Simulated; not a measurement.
**Simulated STM of Al(322)**

The cell holds 19 atoms: 19 Al. Cell: a = 2.864 Å, b = 11.808 Å, c = 25.840 Å, α = 90.0°, β = 90.0°, γ = 90.0°. Vacuum lies along c.

* method: plane-wave DFT, PBE-D3(BJ), built-in PAW; Tersoff-Hamann images (and 3 further levels or steps)
* program: unnamed code
* settings of one run: cutoff 420 eV, 20×6×1 k-mesh, Fermi-Dirac occupations, smearing width 0.05 eV, surface Al(322), biases (-0.1, -0.5, -1, 0.1, 0.5, 1) V, heights (3, 4.5) Å
* cost: 6 runs, 19 min in all on 2 threads of Arm Neoverse V1, shared host (the runs of this entry)
* notes: The program’s warnings: xc potential rough in thin density. Windows of 0.1 eV or less hold few states of the mesh, so their images are sensitive to sampling. The in-plane cell was held at the value typed in, not relaxed.
* work function: 4.06 eV
* filled states, sample bias -0.1 V, setpoint the mean density at 3 Å: corrugation 1.4 Å, highest over Al
* filled states, sample bias -0.1 V, setpoint the mean density at 4.5 Å: corrugation 1.1 Å, highest over Al
* filled states, sample bias -0.5 V, setpoint the mean density at 3 Å: corrugation 1.3 Å, highest over Al
* filled states, sample bias -0.5 V, setpoint the mean density at 4.5 Å: corrugation 0.95 Å, highest over Al
* filled states, sample bias -1 V, setpoint the mean density at 3 Å: corrugation 1.3 Å, highest over Al
* filled states, sample bias -1 V, setpoint the mean density at 4.5 Å: corrugation 0.99 Å, highest over Al
* empty states, sample bias +0.1 V, setpoint the mean density at 3 Å: corrugation 1.4 Å, highest over Al
* empty states, sample bias +0.1 V, setpoint the mean density at 4.5 Å: corrugation 0.95 Å, highest over Al
* empty states, sample bias +0.5 V, setpoint the mean density at 3 Å: corrugation 1.4 Å, highest over Al
* empty states, sample bias +0.5 V, setpoint the mean density at 4.5 Å: corrugation 1.2 Å, highest 0.7 Å off the nearest upper atom (Al)
* empty states, sample bias +1 V, setpoint the mean density at 3 Å: corrugation 1.4 Å, highest over Al
* empty states, sample bias +1 V, setpoint the mean density at 4.5 Å: corrugation 1.2 Å, highest over Al

The bright spots lie over Al in the filled states and over Al or, by bias and height, over a point to the side of Al in the empty states, with corrugations from 0.95 to 1.4 Å. Between 3 and 5 Å the density falls as exp(−2κz) with κ from 1.02 to 1.15 Å⁻¹, so the current drops by a factor of 7.7 to 9.9 per ångström.

[Hosts, paths, dates, database ids (printed as entryN), source tags and the programs' standing remarks are cut or masked in the printed files.]
